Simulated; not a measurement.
## Levels of theory for the phonons of Li6PN (built on the sites of a database entry of Li3P)

Aim: how much do the phonons of Li6PN (built on the sites of a database entry of Li3P) hang on the functional and the potentials, and what does each cost?

Method: DFT PBEsol, scalar-relativistic, plane waves, PAW, in the first sound run; inputs show where later runs differ.

The structure was built from a prototype and need not be the compound's stable phase.

### 1. Starting point

The structure is hexagonal, space group P-6m2 (No. 187). The conventional cell has a = 4.197 Å, b = 4.197 Å, c = 7.460 Å, α = 90.00°, β = 90.00°, γ = 120.00°. Li has 3 N at 2.42 Å nearest. Nearest to Li lie 3 P at 2.42 Å. Nearest to Li lie 1 N at 2.48 Å and 7 Li at 2.49 to 2.72 Å and 3 P at 2.72 Å. Li has 1 P at 2.48 Å and 7 Li at 2.49 to 2.72 Å and 3 N at 2.72 Å nearest. N has 5 Li at 2.42 to 2.48 Å nearest. Nearest to P lie 11 Li at 2.42 to 2.72 Å. Farther neighbours and most contacts between anions are not listed.

### 2. Coarse relaxation

The start is far from rest, so a relaxation with loose tolerances brings it close first.

Contents of input.yaml:

```yaml
crystal:
  lattice:
    - [4.19698, 0.0, 0.0]
    - [-2.09849, 3.63469, 0.0]
    - [0.0, 0.0, 7.45987]
  atoms:
    - { symbol: Li, position: [0.0, 0.0, 0.25] }
    - { symbol: Li, position: [0.0, 0.0, 0.75] }
    - { symbol: Li, position: [0.3333333333, 0.6666666667, 0.583] }
    - { symbol: Li, position: [0.6666666667, 0.3333333333, 0.083] }
    - { symbol: Li, position: [0.3333333333, 0.6666666667, 0.917] }
    - { symbol: Li, position: [0.6666666667, 0.3333333333, 0.417] }
    - { symbol: "N", position: [0.3333333333, 0.6666666667, 0.25] }
    - { symbol: P, position: [0.6666666667, 0.3333333333, 0.75] }
kpoints:
  mp_grid: { grid: [6, 6, 4] }
hamiltonian:
  xc: pbesol
scf:
  occupations: { method: gaussian, width: 0.1 }
output:
  forces: true
  stress: true
  eigenvalues: true
relax:
  adjacent_minimum: "off"
  f_tol: 0.05
  max_steps: 80
  cell: { stress_tol: 0.5 }
```

Command:

```bash
> dft run input.yaml --threads 8 --pin off --max-ram 14336MiB --backend cpu --events-out ev --progress --plain --runs-dir out
```

Numbers of over 12 decimals in the logs are rounded to 6 here.

Log:

```text
The last accepted step is kept in <dir> (removed where the run ends without a failure and the disk answers)
Engine: dft, aarch64-unknown-linux-gnu
Pseudopotentials: kind: paw
Pseudopotential: Li, paw, valence charge 3, recommended cutoff 420 eV (normal), Li.paw
Pseudopotential: N, paw, valence charge 5, recommended cutoff 420 eV (normal), N.paw
[...]
- [0.0, 0.0, 6.901965]
  atoms:
    - { symbol: Li, position: [0, 0, 0.25] }
    - { symbol: Li, position: [0, 0, 0.750000] }
    - { symbol: Li, position: [0.333333, 0.666667, 0.554390] }
    - { symbol: Li, position: [0.666667, 0.333333, 0.094208] }
    - { symbol: Li, position: [0.333333, 0.666667, 0.945610] }
    - { symbol: Li, position: [0.666667, 0.333333, 0.405792] }
    - { symbol: N, position: [0.333333, 0.666667, 0.25] }
    - { symbol: P, position: [0.666667, 0.333333, 0.750000] }
[key lines of the parts left out:]
SCF converged after 6 iterations
Free energy (F): -2340.160586 eV
Fermi energy:    4.187698 eV
P = ⅓ Tr σ = -0.1228 GPa (-1.228 kbar)
```

The job ended after 4.2 s (8 threads of Arm Neoverse V2, shared host; peak memory 0.48 GiB).

The steps of the relaxation:

```csv
step,energy less that of the first step (eV),largest force component (eV/Å),pressure (GPa),volume (Å³)
1,0.0000,0.6915,-6.48,113.80
2,-0.6501,0.1038,-2.89,98.66
3,-0.7023,0.0611,1.97,89.01
4,-0.7234,0.0174,-0.16,92.70
5,-0.7241,0.0215,-0.03,92.44
6*,-0.7184,0.0217,-0.12,92.44
```

Relaxation steps marked * repeat the geometry before them on a plane-wave basis chosen anew for their cell, so energy and pressure can jump there.

Forces are held to the 12 operations that the run works with; a distortion that breaks them can't arise in this run.

```csv
"conventional cell, symmetrised",before,after,change
a (Å),4.197,3.933,-6.3 %
b (Å),4.197,3.933,-6.3 %
c (Å),7.460,6.902,-7.5 %
volume (Å³/atom),14.22,11.55,-18.8 %
```

The atoms that moved most (Å, as changes of fractional coordinates times the final cell):

```csv
atom,dx,dy,dz,length
Li3,0.000,0.000,-0.197,0.197
Li5,0.000,0.000,0.197,0.197
Li4,0.000,0.000,0.077,0.077
Li6,0.000,0.000,-0.077,0.077
```

This step gave:

```
pressure           : -0.1228 GPa
volume per atom    : 11.55 Å³
gap on the k-mesh  : 0.4216 eV
direct gap on mesh : 1.622 eV
```

In this step the volume went from 14.22 to 11.55 Å³/atom.

### 3. Relaxation

Harmonic phonons are second derivatives at a point where the forces vanish, and they are wanted at zero stress, so atoms and cell are relaxed first.

Contents of input.yaml:

```yaml
crystal:
  lattice:
    - [3.9325526509, 0.0, 0.0]
    - [-1.9662763255, 3.4056904974, 0.0]
    - [0.0, 0.0, 6.9019650974]
  atoms:
    - { symbol: Li, position: [0.0, 0.0, 0.25] }
    - { symbol: Li, position: [0.0, 0.0, 0.75] }
    - { symbol: Li, position: [0.3333333333, 0.6666666667, 0.5543901056] }
    - { symbol: Li, position: [0.6666666667, 0.3333333333, 0.0942083693] }
    - { symbol: Li, position: [0.3333333333, 0.6666666667, 0.9456098944] }
    - { symbol: Li, position: [0.6666666667, 0.3333333333, 0.4057916307] }
    - { symbol: "N", position: [0.3333333333, 0.6666666667, 0.25] }
    - { symbol: P, position: [0.6666666667, 0.3333333333, 0.75] }
kpoints:
  mp_grid: { grid: [9, 9, 4] }
hamiltonian:
  xc: pbesol
scf:
  occupations: { method: gaussian, width: 0.02 }
output:
  forces: true
  stress: true
  eigenvalues: true
relax:
  adjacent_minimum: "off"
  f_tol: 0.005
  max_steps: 80
  cell: { stress_tol: 0.05 }
```

Log:

```text
[...]
Crystal: 8 atoms, lattice volume = 92.438 Å³
Basis set: ecut = 420 eV, 1823 PW (Γ), exchange–correlation on 54×54×96 points (8 copies of the dense FFT grid, shifted against one another)
Bands: 22, of which v1, the nominal top of the filled ones, is band 14 counted from 1 (13 counted from 0)
Symmetry: 12 space group operations
[...]
k-points: 36 of 324 (time reversal used)
[...]
- [0.0, 0.0, 6.900799]
  atoms:
    - { symbol: Li, position: [0, 0, 0.25] }
    - { symbol: Li, position: [0, 0, 0.750000] }
    - { symbol: Li, position: [0.333333, 0.666667, 0.554383] }
    - { symbol: Li, position: [0.666667, 0.333333, 0.093915] }
    - { symbol: Li, position: [0.333333, 0.666667, 0.945617] }
    - { symbol: Li, position: [0.666667, 0.333333, 0.406085] }
    - { symbol: N, position: [0.333333, 0.666667, 0.25] }
    - { symbol: P, position: [0.666667, 0.333333, 0.750000] }
[key lines of the parts left out:]
SCF converged after 8 iterations
Free energy (F): -2340.162412 eV
Fermi energy:    4.193697 eV
P = ⅓ Tr σ = -0.0044 GPa (-0.044 kbar)
```

It took 3.8 s on 8 threads; peak memory 0.47 GiB; 27 s of CPU time.

The steps of the relaxation:

```csv
step,energy less that of the first step (eV),largest force component (eV/Å),pressure (GPa),volume (Å³)
1,0.0000,0.0217,-0.12,92.44
2,-0.0002,0.0041,-0.04,92.31
3,-0.0003,0.0018,0.00,92.23
4*,-0.0001,0.0017,0.00,92.23
```

Relaxation steps marked * repeat the geometry before them on a plane-wave basis chosen anew for their cell, so energy and pressure can jump there.

The run keeps the 12 symmetry operations that it works with, so distortions that break them were not tested.

```csv
"conventional cell, symmetrised",before,after,change
a (Å),3.933,3.929,-0.1 %
b (Å),3.933,3.929,-0.1 %
c (Å),6.902,6.901,-0.0 %
volume (Å³/atom),11.55,11.53,-0.2 %
```

Final coordinates:

```
Li N P
1.0
     3.92850    0.00000    0.00000
    -1.96425    3.40218    0.00000
     0.00000    0.00000    6.90080
Li N P
6 1 1
Direct
  0.00000 0.00000 0.25000
  0.00000 0.00000 0.75000
  0.33333 0.66667 0.55438
  0.66667 0.33333 0.09392
  0.33333 0.66667 0.94562
  0.66667 0.33333 0.40608
  0.33333 0.66667 0.25000
  0.66667 0.33333 0.75000
```

This step gave:

| Item | Value |
| --- | --- |
| pressure | -0.004370 GPa |
| gap on the k-mesh | 0.4154 eV |
| volume per atom | 11.53 Å³ |
| direct gap on mesh | 1.631 eV |

In this step the volume went from 11.55 to 11.53 Å³/atom.

### 4. Relaxing to small forces for the phonons

Phonons need a cell at rest on their own settings, so the relaxation is repeated with tight tolerances on forces and stress, using the mesh and the filling of the phonon run that follows.

Contents of input.yaml:

```yaml
crystal:
  lattice:
    - [3.9285026938, 0.0, 0.0]
    - [-1.9642513469, 3.4021831316, 0.0]
    - [0.0, 0.0, 6.90079874]
  atoms:
    - { symbol: Li, position: [0.0, 0.0, 0.25] }
    - { symbol: Li, position: [0.0, 0.0, 0.75] }
    - { symbol: Li, position: [0.3333333333, 0.6666666667, 0.5543829261] }
    - { symbol: Li, position: [0.6666666667, 0.3333333333, 0.0939153305] }
    - { symbol: Li, position: [0.3333333333, 0.6666666667, 0.9456170739] }
    - { symbol: Li, position: [0.6666666667, 0.3333333333, 0.4060846695] }
    - { symbol: "N", position: [0.3333333333, 0.6666666667, 0.25] }
    - { symbol: P, position: [0.6666666667, 0.3333333333, 0.75] }
kpoints:
  mp_grid: { grid: [9, 9, 4] }
hamiltonian:
  xc: pbesol
scf:
  occupations: { method: fixed }
output:
  forces: true
  stress: true
  eigenvalues: true
  write_density: true
  write_potential: true
  elf: true
  volumetric_format: npy
relax:
  adjacent_minimum: "off"
  f_tol: 0.001
  max_steps: 60
  cell: { stress_tol: 0.01 }
```

Log:

```text
[...]
Crystal: 8 atoms, lattice volume = 92.233 Å³
Basis set: ecut = 420 eV, 1823 PW (Γ), exchange–correlation on 54×54×96 points (8 copies of the dense FFT grid, shifted against one another)
Bands: 22, of which v1, the nominal top of the filled ones, is band 14 counted from 1 (13 counted from 0)
Symmetry: 12 space group operations
[...]
k-points: 36 of 324 (time reversal used)
[...]
- [0, 0, 6.901066]
  atoms:
    - { symbol: Li, position: [0, 0, 0.250000] }
    - { symbol: Li, position: [0, 0, 0.75] }
    - { symbol: Li, position: [0.333333, 0.666667, 0.554359] }
    - { symbol: Li, position: [0.666667, 0.333333, 0.093934] }
    - { symbol: Li, position: [0.333333, 0.666667, 0.945641] }
    - { symbol: Li, position: [0.666667, 0.333333, 0.406066] }
    - { symbol: N, position: [0.333333, 0.666667, 0.250000] }
    - { symbol: P, position: [0.666667, 0.333333, 0.75] }
[key lines of the parts left out:]
SCF converged after 6 iterations
Free energy (F): -2340.162405 eV
Fermi energy:    3.986971 eV
P = ⅓ Tr σ = -0.0031 GPa (-0.031 kbar)
```

Wall time 3 s (8 threads); peak memory 0.46 GiB.

Little changed from the start: no atom moved by 0.005 Å and no cell edge by 0.1 %.

This step gave:

```yaml
pressure: -0.003110 GPa
gap_on_the_k_mesh: 0.4146 eV
direct_gap_on_mesh: 1.630 eV
```

Valence density in the ac plane at fractional y = 0.333, with atoms of Li and P within 0.2 Å of it. It is the smooth field of the valence electrons, not physical close to the nuclei.

Values in e/Å³, 24 rows by 14 columns, each cell a mean:
```
0.1 0.1 0.1 0.1 0.1 0.1 0.1 0.1 0.2 0.2 0.2 0.2 0.1 0.1
0.1 0.1 0.1 0.1 0.1 0.1 0.2 0.2 0.3 0.3 0.3 0.2 0.2 0.1
0.1 0.1 0.1 0.1 0.1 0.2 0.3 0.4 0.5 0.6 0.5 0.4 0.3 0.2
0.2 0.1 0.1 0.1 0.1 0.2 0.4 0.6 0.7 0.7 0.7 0.6 0.5 0.3
0.2 0.1 0.1 0.1 0.2 0.3 0.5 0.7 0.5 0.3 0.4 0.7 0.6 0.4
0.2 0.1 0.1 0.1 0.2 0.3 0.6 0.7 0.4 0.1 0.2 0.6 0.6 0.4
0.2 0.1 0.1 0.1 0.2 0.3 0.5 0.7 0.5 0.2 0.3 0.6 0.6 0.4
0.2 0.1 0.1 0.1 0.2 0.3 0.4 0.6 0.7 0.6 0.6 0.7 0.5 0.3
0.1 0.1 0.1 0.1 0.1 0.2 0.3 0.5 0.6 0.6 0.6 0.5 0.4 0.2
0.1 0.1 0.1 0.1 0.1 0.1 0.2 0.3 0.3 0.4 0.4 0.3 0.2 0.2
0.1 0.1 0.1 0.1 0.1 0.1 0.1 0.2 0.2 0.2 0.2 0.2 0.1 0.1
0.1 0.1 0.0 0.1 0.1 0.1 0.1 0.1 0.2 0.3 0.2 0.1 0.1 0.1
0.1 0.1 0.1 0.1 0.1 0.1 0.1 0.2 0.9 2.0 1.4 0.3 0.1 0.1
0.1 0.1 0.1 0.1 0.1 0.1 0.1 0.5 3.1 6.9 4.9 1.1 0.1 0.1
0.1 0.1 0.1 0.1 0.1 0.1 0.1 0.4 2.8 6.2 4.4 1.0 0.1 0.1
0.1 0.1 0.2 0.2 0.1 0.1 0.1 0.1 0.6 1.5 1.1 0.3 0.1 0.1
0.2 0.2 0.2 0.2 0.2 0.1 0.1 0.1 0.1 0.1 0.1 0.1 0.1 0.1
0.2 0.2 0.2 0.2 0.2 0.1 0.1 0.1 0.1 0.1 0.1 0.1 0.1 0.1
0.2 0.2 0.2 0.2 0.2 0.1 0.1 0.1 0.1 0.1 0.1 0.1 0.1 0.1
0.1 0.2 0.2 0.2 0.1 0.1 0.1 0.1 0.3 0.8 0.5 0.2 0.1 0.1
0.1 0.1 0.1 0.1 0.1 0.1 0.1 0.3 2.1 4.7 3.3 0.7 0.1 0.1
0.1 0.1 0.1 0.1 0.1 0.1 0.1 0.5 3.4 7.4 5.3 1.2 0.1 0.1
0.1 0.1 0.1 0.1 0.1 0.1 0.1 0.3 1.5 3.5 2.4 0.5 0.1 0.1
0.1 0.1 0.1 0.1 0.1 0.1 0.1 0.1 0.3 0.6 0.4 0.1 0.1 0.1
```
Columns run along a (3.9 Å), rows up along c (6.9 Å). Atoms in or near the plane, at fractional coordinates: Li at (0.67, 0.09), Li at (0.67, 0.41), P at (0.67, 0.75).

Electrostatic potential energy in the ac plane at fractional y = 0.333, with atoms of Li and P within 0.2 Å of it. With pseudopotentials it is smooth inside the atoms' cores, unlike the true potential.

Values in eV, 24 rows by 14 columns, each cell a mean:
```
  5   5   5   5   5   6   5   4   3   2   3   4   5   6
  6   5   5   5   5   6   6   5   3   2   3   4   6   6
  6   5   5   5   6   6   5   1  -4  -7  -6  -1   4   6
  6   6   5   5   6   5   2  -9 -24 -34 -29 -14  -1   4
  5   6   5   5   6   4  -3 -27 -44 -47 -47 -35  -9   2
  5   5   5   5   5   3  -6 -36 -48 -48 -48 -44 -15   0
  5   5   5   5   5   3  -4 -31 -47 -48 -48 -39 -12   1
  6   6   5   5   6   5   1 -15 -33 -41 -38 -22  -3   3
  6   5   5   5   6   6   4  -1  -9 -14 -11  -4   3   5
  6   5   5   5   6   6   6   4   2   1   2   3   5   6
  6   5   5   5   5   6   6   5   3   3   3   4   5   6
  5   5   5   5   5   5   4   2  -2  -5  -4   1   4   5
  5   6   6   6   6   5   3  -3 -13 -20 -17  -7   2   4
  6   6   7   6   6   5   2 -10 -23 -33 -28 -15  -1   4
  6   7   7   7   6   5   3  -9 -22 -32 -27 -14   0   4
  6   7   7   7   7   6   4  -2 -12 -18 -15  -6   2   5
  7   7   6   7   7   6   5   2  -1  -4  -3   1   4   6
  7   6   6   6   7   6   5   3   2   1   1   3   5   6
  7   6   6   6   7   6   5   3   1  -1   0   2   4   6
  6   7   7   7   7   6   4  -1  -8 -13 -11  -3   3   5
  6   7   7   7   6   5   3  -8 -20 -28 -24 -12   0   4
  6   6   7   7   6   5   2 -10 -24 -34 -29 -16  -1   4
  5   6   6   6   6   5   3  -6 -17 -24 -21 -10   1   4
  5   5   5   5   5   5   4   1  -6 -10  -8  -1   3   5
```
Columns run along a (3.9 Å; values clipped at the 3rd and 97th percentile), rows up along c (6.9 Å). Atoms in or near the plane, at fractional coordinates: Li at (0.67, 0.09), Li at (0.67, 0.41), P at (0.67, 0.75).

ELF in the ac plane at fractional y = 0.333, with atoms of Li and P within 0.2 Å of it. It is the smooth field of the valence electrons, not physical close to the nuclei.

Ten even steps from '_' (0.01) to '@' (0.98), each cell a mean:
```
::..____..--====------======
--..__..--++##############**
++::..::==##%%%%%%%%%%%%%%##
**--..::++##%%%%##****%%%%%%
**--..::++%%%%##--__::**%%%%
**--..::**%%%%**..____==%%%%
**--..::++%%%%**::__..++%%%%
**--..::++%%%%%%**==++##%%%%
**--..::++##%%%%%%%%%%%%%%##
==::....--**##%%%%%%%%%%##**
::..____::==++++++==++++++++
....____....::..________..::
............____::++==..____
::------::..__..%%@@@@==____
--========::__..##@@@@--__..
==++++++++--..__::++==____::
++++++++++==::__________..==
++++++**++++--..______..::==
++++++++++==--..________::==
++++++++++==..__..--::__..--
====++++==::__..**@@%%::__..
::--------..__::%%@@@@==____
............____==##**..____
....__........____....____..
```
Columns run along a (3.9 Å), rows up along c (6.9 Å). Atoms in or near the plane, at fractional coordinates: Li at (0.67, 0.09), Li at (0.67, 0.41), P at (0.67, 0.75).

The largest force component left is 0.65 meV/Å and the pressure is -0.003 GPa, within the tolerances set. The cell now holds 11.53 Å³/atom.

(Continued in part 2 of 3.)

[Logs are printed without paths, hosts, clocks, repeated set-up lines and the standing remarks that a program may print on its own settings, such as how far it seeks lower states.]

[Hosts, paths, dates, database ids (printed as entryN), source tags and the programs' standing remarks are cut or masked in the printed files.]
